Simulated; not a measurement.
# A defect in a wire: GaP wire along [110], 2 atoms a period, H-terminated, O placed on top of one P, part 3 of 4

Wanted: the relaxed defect and the transmission past it, beside the channels of the perfect wire.

DFT PBE, plane waves, PAW; relaxation of a wire's period (the session's first sound run).

So far, band gap (eV): step 3 (the perfect wire) 4.01.

### Step 4. Relaxation of the scattering region

This step: DFT PBE, plane waves, PAW; relaxation of a junction in a wire, ends held.

System of this step: GaP wire along [110], 2 atoms a period, H-terminated, O placed on top of one P. The cell holds 43 atoms: 28 H, 7 Ga, 7 P and 1 O. Its edges and angles: a = 9.915 Å, b = 9.380 Å, c = 27.763 Å, α = 90.0°, β = 90.0°, γ = 90.0°. Regions: held atoms, 24 atoms (16 H, 4 Ga and 4 P); free atoms, 19 atoms (12 H, 3 Ga, 3 P and 1 O). Vacuum lies along a and b. The structure's axis is c.

19 atoms at the defect are free to relax, while 24 stay where the perfect wire has them, so that the ends still repeat as a lead. The cutoff is set under the files' recommended one to save time.

input.yaml

```yaml
crystal:
  lattice:
    - [9.915, 0.0, 0.0]
    - [0.0, 9.38, 0.0]
    - [0.0, 0.0, 27.7631906308]
  atoms:
    - { symbol: H, position: [0.352263935, 0.353035414, 0.0] }
    - { symbol: Ga, position: [0.425829113, 0.5, 0.0] }
    - { symbol: P, position: [0.564082276, 0.5, 0.071428571] }
    - { symbol: H, position: [0.657196683, 0.38514688, 0.071428571] }
    - { symbol: H, position: [0.657196683, 0.61485312, 0.071428571] }
    - { symbol: H, position: [0.352263935, 0.646964586, 0.0] }
    - { symbol: H, position: [0.352263935, 0.353035414, 0.142857143] }
    - { symbol: Ga, position: [0.425829113, 0.5, 0.142857143] }
    - { symbol: P, position: [0.564082276, 0.5, 0.214285714] }
    - { symbol: H, position: [0.657196683, 0.38514688, 0.214285714] }
    - { symbol: H, position: [0.657196683, 0.61485312, 0.214285714] }
    - { symbol: H, position: [0.352263935, 0.646964586, 0.142857143] }
    - { symbol: H, position: [0.352263935, 0.353035414, 0.285714286] }
    - { symbol: Ga, position: [0.425829113, 0.5, 0.285714286] }
    - { symbol: P, position: [0.564082276, 0.5, 0.357142857] }
    - { symbol: H, position: [0.657196683, 0.38514688, 0.357142857] }
    - { symbol: H, position: [0.657196683, 0.61485312, 0.357142857] }
    - { symbol: H, position: [0.352263935, 0.646964586, 0.285714286] }
    - { symbol: H, position: [0.352263935, 0.353035414, 0.428571429] }
    - { symbol: Ga, position: [0.425829113, 0.5, 0.428571429] }
    - { symbol: P, position: [0.564082276, 0.5, 0.5] }
    - { symbol: H, position: [0.657196683, 0.38514688, 0.5] }
    - { symbol: H, position: [0.657196683, 0.61485312, 0.5] }
    - { symbol: H, position: [0.352263935, 0.646964586, 0.428571429] }
    - { symbol: H, position: [0.352263935, 0.353035414, 0.571428571] }
    - { symbol: Ga, position: [0.425829113, 0.5, 0.571428571] }
    - { symbol: P, position: [0.564082276, 0.5, 0.642857143] }
    - { symbol: H, position: [0.657196683, 0.38514688, 0.642857143] }
    - { symbol: H, position: [0.657196683, 0.61485312, 0.642857143] }
    - { symbol: H, position: [0.352263935, 0.646964586, 0.571428571] }
    - { symbol: H, position: [0.352263935, 0.353035414, 0.714285714] }
    - { symbol: Ga, position: [0.425829113, 0.5, 0.714285714] }
    - { symbol: P, position: [0.564082276, 0.5, 0.785714286] }
    - { symbol: H, position: [0.657196683, 0.38514688, 0.785714286] }
    - { symbol: H, position: [0.657196683, 0.61485312, 0.785714286] }
    - { symbol: H, position: [0.352263935, 0.646964586, 0.714285714] }
    - { symbol: H, position: [0.352263935, 0.353035414, 0.857142857] }
    - { symbol: Ga, position: [0.425829113, 0.5, 0.857142857] }
    - { symbol: P, position: [0.564082276, 0.5, 0.928571429] }
    - { symbol: H, position: [0.657196683, 0.38514688, 0.928571429] }
    - { symbol: H, position: [0.657196683, 0.61485312, 0.928571429] }
    - { symbol: H, position: [0.352263935, 0.646964586, 0.857142857] }
    - { symbol: O, position: [0.564082276, 0.684434968, 0.5], spin: 0.4 }
magnetization:
  spin_polarized: true
kpoints:
  mp_grid: { grid: [1, 1, 1] }
scf:
  occupations: { method: fermi_dirac, width: 0.1 }
hamiltonian:
  xc: pbe
relax:
  constraints:
    - { sites: [0, 1, 2, 3, 4, 5, 6, 7, 8, 9, 10, 11, 30, 31, 32, 33, 34, 35, 36, 37, 38, 39, 40, 41] }
  f_tol: 0.06
  max_steps: 35
basis:
  ecutwfc: "350 eV"
```

Command:

```sh
> dft run input.yaml --threads 4 --pin off --max-ram 16384MiB --backend cpu --events-out ev --progress --plain --runs-dir out
```

Numbers of over 12 decimals in the logs are rounded to 6 here.

What it wrote:

```text
[...]
Warning: crystal.symmetry: narrowed to the stabiliser of the relax constraints — unitary ops 2 → 1; lowered at sites 12, 13, 17, 30, 31, 35 (the operations that carried what is held of a site onto what its image site leaves free; the constrained walk keeps no symmetry that its constraints do not admit)
[...]
Crystal: 43 atoms, lattice volume = 2582.052 Å³
Basis set: ecut = 350 eV, 38419 PW (Γ), exchange–correlation on 128×120×360 points (8 copies of the dense FFT grid, shifted against one another)
Bands: 124, of which v1, the nominal top of the filled ones, is band 80 counted from 1 (79 counted from 0)
Symmetry: 1 space group operations
k-points: 1
[...]
Starting moments: Σ|m| = 0.4 μB on 1 of 43 sites
[...]
SCF iter   1: F=—  HF=-32787.702892 eV  |F-HF|=—  |Δ(HF+E_count)|=         —  Δρ=1.80e-2 (↑1.70e-2 ↓1.80e-2)  dr2=2.87e1  dr2_m=1.05e-1  M=0.001 μB ∫|m|=0.098 μB  β_m=0.30  ethr=3.10e-3  ⟨swp⟩=15.0  Hψ=1767  notcnv=0
[...]
spin=Collinear: Resta preconditioning applied to the charge; magnetization (m = ρ↑ − ρ↓) channel mixes plain (no charge-response kernel on spin).
SCF iter   2: F=—  HF=-32781.467719 eV  |F-HF|=—  |Δ(HF+E_count)|=    6.24e0  Δρ=1.10e-2 (↑1.10e-2 ↓1.10e-2)  dr2=1.05e1  dr2_m=5.61e-2  M=0.001 μB ∫|m|=0.086 μB  β_m=0.30  ethr=3.10e-3  ⟨swp⟩=2.0  Hψ=462  notcnv=0  defer=72
[...]
SCF iter   7: F=—  HF=-32777.867531 eV  |F-HF|=—  |Δ(HF+E_count)|=   1.18e-3  Δρ=3.83e-4 (↑3.83e-4 ↓3.75e-4)  dr2=2.50e-4  dr2_m=3.30e-3  M=0.001 μB ∫|m|=0.029 μB  β_m=0.30  ethr=7.04e-7  ⟨swp⟩=2.0  Hψ=291  notcnv=0  defer=68
[...]
spin-set hold released at iteration 7 (site moments contracting): the magnetisation degrees of freedom join the quasi-Newton model from the next iteration; the mixer history was flushed
SCF iter   8: F=—  HF=-32777.868186 eV  |F-HF|=—  |Δ(HF+E_count)|=   6.55e-4  Δρ=2.92e-4 (↑2.90e-4 ↓2.92e-4)  dr2=1.08e-4  dr2_m=1.96e-3  M=0.001 μB ∫|m|=0.023 μB  β_m=0.65  ethr=1.56e-7  ⟨swp⟩=2.0  Hψ=347  notcnv=0  defer=68
[...]
SCF iter  13: F=-32777.869195 eV  HF=-32777.869195 eV  |F-HF|=1.18e-8  |Δ(HF+E_count)|=   1.25e-7  Δρ=8.14e-7 (↑8.14e-7 ↓7.95e-7)  dr2=5.81e-9  dr2_m=1.45e-8  M=0.000 μB ∫|m|=0.000 μB  ethr=1.68e-10  ⟨swp⟩=3.0  Hψ=418  notcnv=0
WARN: the starting moments were not kept: the SCF closed with an absolute magnetisation of 1.5e-4 μB, where they sum to 0.4 μB in size (1 site). That is at most 0.1 of that sum. Measured as dr2_m measures the in/out step, that magnetisation stands 7.1e-9 eV from none, at or under the dr2_threshold of 9.0e-5 eV: it is no larger than a step whose dr2_m would equal this threshold. The system may hold no moment; this SCF [...]
SCF 1 converged in 13 iterations: F = -32777.869195 eV  dr2 = 5.81e-9
[...]
relax step   1: F+E_penalty+E_count = -32777.86919466 eV  Δ(F+E_penalty+E_count) = +0.000e0 eV  max|allowed force component| = 7.344e0 eV/Å  Δτ_max = 0.0000 Å  (13 SCF iters, dr2 threshold 9.00e-5 eV, accepted)
[...]
Starting moments: Σ|m| = 0.4 μB on 1 of 43 sites; this step starts from the density that it was given
[...]
SCF iter   8: F=-32779.533653 eV  HF=-32779.533653 eV  |F-HF|=4.52e-8  |Δ(HF+E_count)|=   8.88e-8  Δρ=1.06e-6 (↑1.06e-6 ↓1.02e-6)  dr2=3.60e-8  dr2_m=1.23e-8  M=0.000 μB ∫|m|=0.000 μB  ethr=2.24e-10  ⟨swp⟩=1.0  Hψ=599  notcnv=0
the starting moments were not kept: the SCF closed with an absolute magnetisation of 4.5e-5 μB, where they sum to 0.4 μB in size (1 site). That is at most 0.1 of that sum. Measured as dr2_m measures the in/out step, that magnetisation stands 7.8e-10 eV from none, at or under the dr2_threshold of 1.0e-4 eV: it is no larger than a step whose dr2_m would equal this threshold.
SCF 2 converged in 8 iterations: F = -32779.533653 eV  dr2 = 3.60e-8
[...]
relax step   2: F+E_penalty+E_count = -32779.53365259 eV  Δ(F+E_penalty+E_count) = -1.664e0 eV  max|allowed force component| = 3.954e0 eV/Å  Δτ_max = 0.1945 Å  (8 SCF iters, dr2 threshold 1.00e-4 eV, accepted)
SCF iter   1: F=—  HF=-32780.984764 eV  |F-HF|=—  |Δ(HF+E_count)|=         —  Δρ=3.75e-3 (↑3.25e-3 ↓3.75e-3)  dr2=6.35e-1  dr2_m=1.74e-2  M=0.000 μB ∫|m|=0.023 μB  β_m=0.30  ethr=2.68e-3  ⟨swp⟩=7.0  Hψ=840  notcnv=0  defer=36
[...]
SCF iter   8: F=-32780.889299 eV  HF=-32780.889299 eV  |F-HF|=2.89e-8  |Δ(HF+E_count)|=   6.35e-8  Δρ=1.34e-6 (↑1.26e-6 ↓1.34e-6)  dr2=3.52e-8  dr2_m=2.71e-8  M=0.000 μB ∫|m|=0.000 μB  ethr=2.61e-10  ⟨swp⟩=1.0  Hψ=598  notcnv=0
[...]
SCF 3 converged in 8 iterations: F = -32780.889299 eV  dr2 = 3.52e-8
relax step   3: F+E_penalty+E_count = -32780.88929946 eV  Δ(F+E_penalty+E_count) = -1.356e0 eV  max|allowed force component| = 2.755e0 eV/Å  Δτ_max = 0.1942 Å  (8 SCF iters, dr2 threshold 1.00e-4 eV, accepted)
[...]
relax step   4: F+E_penalty+E_count = -32781.30161632 eV  Δ(F+E_penalty+E_count) = -4.123e-1 eV  max|allowed force component| = 2.484e0 eV/Å  Δτ_max = 0.1947 Å  (6 SCF iters, dr2 threshold 1.00e-4 eV, accepted)
[...]
relax step   5: F+E_penalty+E_count = -32781.51804994 eV  Δ(F+E_penalty+E_count) = -2.164e-1 eV  max|allowed force component| = 1.594e0 eV/Å  Δτ_max = 0.1950 Å  (7 SCF iters, dr2 threshold 1.00e-4 eV, accepted)
[...]
relax step   6: F+E_penalty+E_count = -32781.60680416 eV  Δ(F+E_penalty+E_count) = -8.875e-2 eV  max|allowed force component| = 1.162e0 eV/Å  Δτ_max = 0.1940 Å  (8 SCF iters, dr2 threshold 1.00e-4 eV, accepted)
[...]
relax step   7: F+E_penalty+E_count = -32781.63237703 eV  Δ(F+E_penalty+E_count) = -2.557e-2 eV  max|allowed force component| = 6.795e-1 eV/Å  Δτ_max = 0.1712 Å  (7 SCF iters, dr2 threshold 1.00e-4 eV, accepted)
[...]
relax step   8: F+E_penalty+E_count = -32781.68807795 eV  Δ(F+E_penalty+E_count) = -5.570e-2 eV  max|allowed force component| = 7.767e-2 eV/Å  Δτ_max = 0.0995 Å  (7 SCF iters, dr2 threshold 1.00e-4 eV, accepted)
[...]
relax step   9: F+E_penalty+E_count = -32781.69026376 eV  Δ(F+E_penalty+E_count) = -2.186e-3 eV  max|allowed force component| = 1.092e-2 eV/Å  Δτ_max = 0.0499 Å  (9 SCF iters, accepted)
SCF iter   1: F=—  HF=-32781.698646 eV  |F-HF|=—  |Δ(HF+E_count)|=         —  Δρ=1.20e-3 (↑1.13e-3 ↓1.20e-3)  dr2=4.85e-2  dr2_m=2.06e-3  M=0.000 μB ∫|m|=0.007 μB  β_m=0.30  ethr=2.93e-4  ⟨swp⟩=4.0  Hψ=634  notcnv=0  defer=66
[...]
SCF iter  10: F=-32781.691014 eV  HF=-32781.691014 eV  |F-HF|=1.02e-10  |Δ(HF+E_count)|=  8.00e-11  Δρ=4.03e-8 (↑3.67e-8 ↓4.03e-8)  dr2=7.52e-11  dr2_m=2.25e-11  M=0.000 μB ∫|m|=0.000 μB  ethr=1.00e-12  ⟨swp⟩=1.0  Hψ=596  notcnv=0
[...]
SCF 10 converged in 10 iterations: F = -32781.691014 eV  dr2 = 7.52e-11
relax step  10: F+E_penalty+E_count = -32781.69101448 eV  Δ(F+E_penalty+E_count) = -7.507e-4 eV  max|allowed force component| = 2.988e-2 eV/Å  Δτ_max = 0.0700 Å  (10 SCF iters, accepted)
SCF converged after 10 iterations
Magnetization: 0.0000 μB (80.0000 up, 80.0000 down)
Absolute magnetization: 0.0000 μB (∫|ρ↑−ρ↓|, with the PAW one-centre terms)
[...]
Per-site moments (μB) at R_I (Å): [(-2.964475307689247e-12, 0.643336), (-7.497811214517126e-11, 0.643336), (8.282127132222593e-11, 0.585252), (-4.4278597804789476e-10, 0.585252), (-4.2504793484320026e-10, 0.585252), (-6.75625042307675e-11, 0.643336), (-8.220167482476294e-11, 0.643336), (1.6674879384876613e-11, 0.643336), (2.7665889400021367e-10, 0.585252), (-4.763106021778043e-10, 0.585252), (-3.0710001169965494e-10, [...]
Free energy (F): -32781.691014 eV
[...]
Internal energy: -32781.691014 eV  (E = F + TS)
E sigma→0 (E₀):  -32781.691014 eV
Entropy (-TS):   -0.000000 eV (-0.000 meV/atom)
Fermi energy:    -2.570889 eV
[...]
--- Forces (eV/Å), atoms counted from 1 ---
  atom   1  H     -0.01126375    -0.01454738    -0.00034831
  atom   2  Ga     0.01187374     0.00001768     0.00162696
  atom   3  P     -0.01742370    -0.00008560    -0.00126085
  atom   4  H      0.01375831    -0.01211593    -0.00016932
  atom   5  H      0.01373540     0.01211413    -0.00010983
  atom   6  H     -0.01126272     0.01454288    -0.00034862
  atom   7  H     -0.01127824    -0.01445745    -0.00023168
  atom   8  Ga     0.01460419     0.00012625    -0.00123550
  atom   9  P     -0.02376419     0.00193991     0.00475306
  atom  10  H      0.01037875    -0.01329653     0.00581846
  atom  11  H      0.01076449     0.01340131     0.00407953
  atom  12  H     -0.01111368     0.01433215    -0.00020212
  atom  13  H      0.00068231     0.00095627     0.00189873
  atom  14  Ga    -0.00052865    -0.00488216     0.00125783
  atom  15  P     -0.01523988    -0.00398860     0.00229351
  atom  16  H      0.00580982    -0.00653692    -0.00605169
  atom  17  H      0.00483599     0.00921577     0.00363302
  atom  18  H      0.00057318     0.00006472     0.00063435
  atom  19  H      0.00130591     0.00516566    -0.00382269
  atom  20  Ga     0.01074774    -0.00425462     0.00414990
  atom  21  P     -0.00234523    -0.00626324    -0.00109174
  atom  22  H      0.00982179    -0.00693980    -0.00118278
  atom  23  H      0.02774142    -0.00447130     0.00239339
  atom  24  H     -0.00536103     0.00848837    -0.00203328
  atom  25  H      0.00219354     0.00534776     0.00303247
  atom  26  Ga     0.01142535    -0.00269498    -0.00626410
  atom  27  P     -0.01646380    -0.00637250    -0.00432377
  atom  28  H      0.00862785    -0.00828539     0.00568611
  atom  29  H      0.00738677     0.01147364    -0.00193797
  atom  30  H     -0.00530104     0.00808832     0.00295424
  atom  31  H     -0.01173676    -0.01709771     0.00235286
  atom  32  Ga     0.00266954     0.00258155    -0.00875073
  atom  33  P     -0.00793635    -0.00030899    -0.01346155
  atom  34  H      0.01416086    -0.01211746     0.00144491
  atom  35  H      0.01395801     0.01217504     0.00100398
  atom  36  H     -0.01411914     0.01565343     0.00562304
  atom  37  H     -0.01099572    -0.01442285    -0.00022300
  atom  38  Ga     0.00870692     0.00002287     0.00189116
  atom  39  P     -0.01633034    -0.00003745    -0.00158189
  atom  40  H      0.01375352    -0.01212712    -0.00011846
  atom  41  H      0.01374383     0.01212758    -0.00014194
  atom  42  H     -0.01090795     0.01434541    -0.00025724
  atom  43  O     -0.02988191     0.00312513    -0.00137849
  max |Σ_I F_I| component: 5.14e-6 eV/Å
--- Relaxed structure (10 steps of the walk, 10 accepted, 0 SCFs on fresh bases) ---
  F+E_penalty+E_count = -32781.69101448 eV   max|allowed force component| = 2.988e-2 eV/Å
  atoms:
    - { symbol: H, position: [0.352263935, 0.353035, 0.0] }
    - { symbol: Ga, position: [0.425829113, 0.500000, 0.0] }
    - { symbol: P, position: [0.564082276, 0.500000, 0.071429] }
    - { symbol: H, position: [0.657196683, 0.385147, 0.071429] }
    - { symbol: H, position: [0.657196683, 0.614853, 0.071429] }
    - { symbol: H, position: [0.352263935, 0.646965, 0.0] }
    - { symbol: H, position: [0.352263935, 0.353035, 0.142857143] }
    - { symbol: Ga, position: [0.425829113, 0.500000, 0.142857143] }
    - { symbol: P, position: [0.564082276, 0.500000, 0.214285714] }
    - { symbol: H, position: [0.657196683, 0.385147, 0.214285714] }
    - { symbol: H, position: [0.657196683, 0.614853, 0.214285714] }
    - { symbol: H, position: [0.352263935, 0.646965, 0.142857143] }
    - { symbol: H, position: [0.350029, 0.352810, 0.284783] }
    - { symbol: Ga, position: [0.423304, 0.500124, 0.285179] }
    - { symbol: P, position: [0.557262, 0.501602, 0.357707] }
    - { symbol: H, position: [0.652741, 0.388849, 0.358404] }
    - { symbol: H, position: [0.648164, 0.618456, 0.358373] }
    - { symbol: H, position: [0.349060, 0.646854, 0.284537] }
    - { symbol: H, position: [0.352398, 0.346844, 0.430940] }
    - { symbol: Ga, position: [0.416990, 0.498911, 0.428662] }
    - { symbol: P, position: [0.554639, 0.511955, 0.499816] }
    - { symbol: H, position: [0.644451, 0.393167, 0.499591] }
    - { symbol: H, position: [0.752657, 0.623432, 0.499574] }
    - { symbol: H, position: [0.332367, 0.638984, 0.426174] }
    - { symbol: H, position: [0.354489, 0.346397, 0.569309] }
    - { symbol: Ga, position: [0.419083, 0.498481, 0.571471] }
    - { symbol: P, position: [0.560845, 0.500990, 0.642028] }
    - { symbol: H, position: [0.656061, 0.388025, 0.641187] }
    - { symbol: H, position: [0.651838, 0.617724, 0.641181] }
    - { symbol: H, position: [0.334452, 0.638506, 0.574250] }
    - { symbol: H, position: [0.352263935, 0.353035, 0.714286] }
    - { symbol: Ga, position: [0.425829113, 0.500000, 0.714286] }
    - { symbol: P, position: [0.564082276, 0.500000, 0.785714] }
    - { symbol: H, position: [0.657196683, 0.385147, 0.785714] }
    - { symbol: H, position: [0.657196683, 0.614853, 0.785714] }
    - { symbol: H, position: [0.352263935, 0.646965, 0.714286] }
    - { symbol: H, position: [0.352263935, 0.353035, 0.857142857] }
    - { symbol: Ga, position: [0.425829113, 0.500000, 0.857142857] }
    - { symbol: P, position: [0.564082276, 0.500000, 0.928571] }
    - { symbol: H, position: [0.657196683, 0.385147, 0.928571] }
    - { symbol: H, position: [0.657196683, 0.614853, 0.928571] }
    - { symbol: H, position: [0.352263935, 0.646965, 0.857142857] }
    - { symbol: O, position: [0.658532, 0.651435, 0.499574] }
```

Wall time 2 min (4 threads of Arm Neoverse V1, shared host); peak memory 2 GiB; 7.8 min of CPU time.

Relaxation path:

```
step  energy less that of the first step (eV)  largest force component (eV/Å)
   1                                   0.0000                          7.3443
   2                                  -1.6645                          3.9539
   3                                  -3.0201                          2.7547
   4                                  -3.4324                          2.4840
   5                                  -3.6489                          1.5938
   6                                  -3.7376                          1.1624
   7                                  -3.7632                          0.6795
   8                                  -3.8189                          0.0777
   9                                  -3.8211                          0.0109
  10                                  -3.8218                          0.0299
```

The atoms that moved most (Å):

```
atom      dx      dy      dz  length
 O43   0.936  -0.310  -0.012   0.986
 H23   0.946   0.080  -0.012   0.950
 H24  -0.197  -0.075  -0.067   0.221
 H30  -0.177  -0.079   0.078   0.209
 H22  -0.126   0.075  -0.011   0.148
 P21  -0.094   0.112  -0.005   0.146
 H17  -0.090   0.034   0.034   0.102
 H25   0.022  -0.062  -0.059   0.088
```

The largest force component on a free atom ends at 0.030 eV/Å, under the limit of 0.06. O ends nearest to H at 0.97 Å and P at 1.67 Å.

(Part 3 of 4 ends here.)

[Logs are printed without paths, hosts, clocks, repeated set-up lines and the standing remarks that a program may print on its own settings, such as how far it seeks lower states.]

[Hosts, paths, dates, database ids (printed as entryN), source tags and the programs' standing remarks are cut or masked in the printed files.]
